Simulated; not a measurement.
Entries from a set of simulations; values are calculated unless marked as measured.

**Generalised stacking fault on (112) of a Nb-Li solid solution (54 atoms): cheaper and dearer calculations compared**

The cell holds 54 atoms: 30 Nb and 24 Li. Its edges and angles: a = 8.820 Å, b = 4.801 Å, c = 25.158 Å, α = 90.0°, β = 88.3°, γ = 90.0°. It derives from Nb and Li. bcc Nb (a = 3.3949 A), cell with z along [112], 3 x 1 x 3 periods; the third cell vector is tilted by 0.250 of 1/2<111> (its sense, twinning or antitwinning, isn't checked) and lengthened by 0.2 A, so the cell holds one fault; displaced by a Gaussian of 0.01 A; 24 of 54 Nb sites given to Li at random (lattice constant by Vegard's rule between Nb and Li). The structure's axis is c.

| Item | Value |
| --- | --- |
| method | Kohn-Sham DFT, PBE, PAW (set soft_2), plane waves (and 2 further levels or steps) |
| program | unnamed code |
| settings of one run | cutoff 420 eV, 2×4×1 k-mesh, Fermi-Dirac occupations, smearing width 0.1 eV, threads 4, repeats 1×1×1 |
| cost | 6 runs, 20 min in all on 4 threads of Arm Neoverse V2, shared host (the runs of this entry) |
| notes | At 54 atoms the run with support functions medium takes roughly 1.4 times the time of plane waves (whose run also made extra analyses, so the like-for-like ratio is larger), in 17 SCF cycles against 9. 142 levels are partly filled, by over 2 % (on the run’s k-points), as in a metal. The geometry was built by rule, was displaced at random and isn’t relaxed at this level: its force components are 0.52 eV/Å r.m.s. The host structure and its lattice constant were typed by rule, without a check against the phase diagram. |
| free energy per atom | -2619.5147 eV/atom |
| density | 4.606 g/cm³ |
| pressure | -10.33 GPa |
| r.m.s. force component | 0.5183 eV/Å |
| wall time of the 6 DFT runs | 20 min |

Tightening the reference moves its forces by 0.0016 % with the preset high at the same cutoff, within the tolerance. No finished run tests a higher cutoff or a denser k-mesh on its own, so convergence there is open, and in a cell without a clear gap sampling can be the largest error. Of the other numerical variants, support functions medium (0.19 %) stays within 1 % of the reference; Γ point alone (109 %) lies over 1 %. The change to functional r2SCAN (500 eV) moves the forces by 38 meV/Å r.m.s. (7.4 %).

[Hosts, paths, dates, database ids (printed as entryN), source tags and the programs' standing remarks are cut or masked in the printed files.]
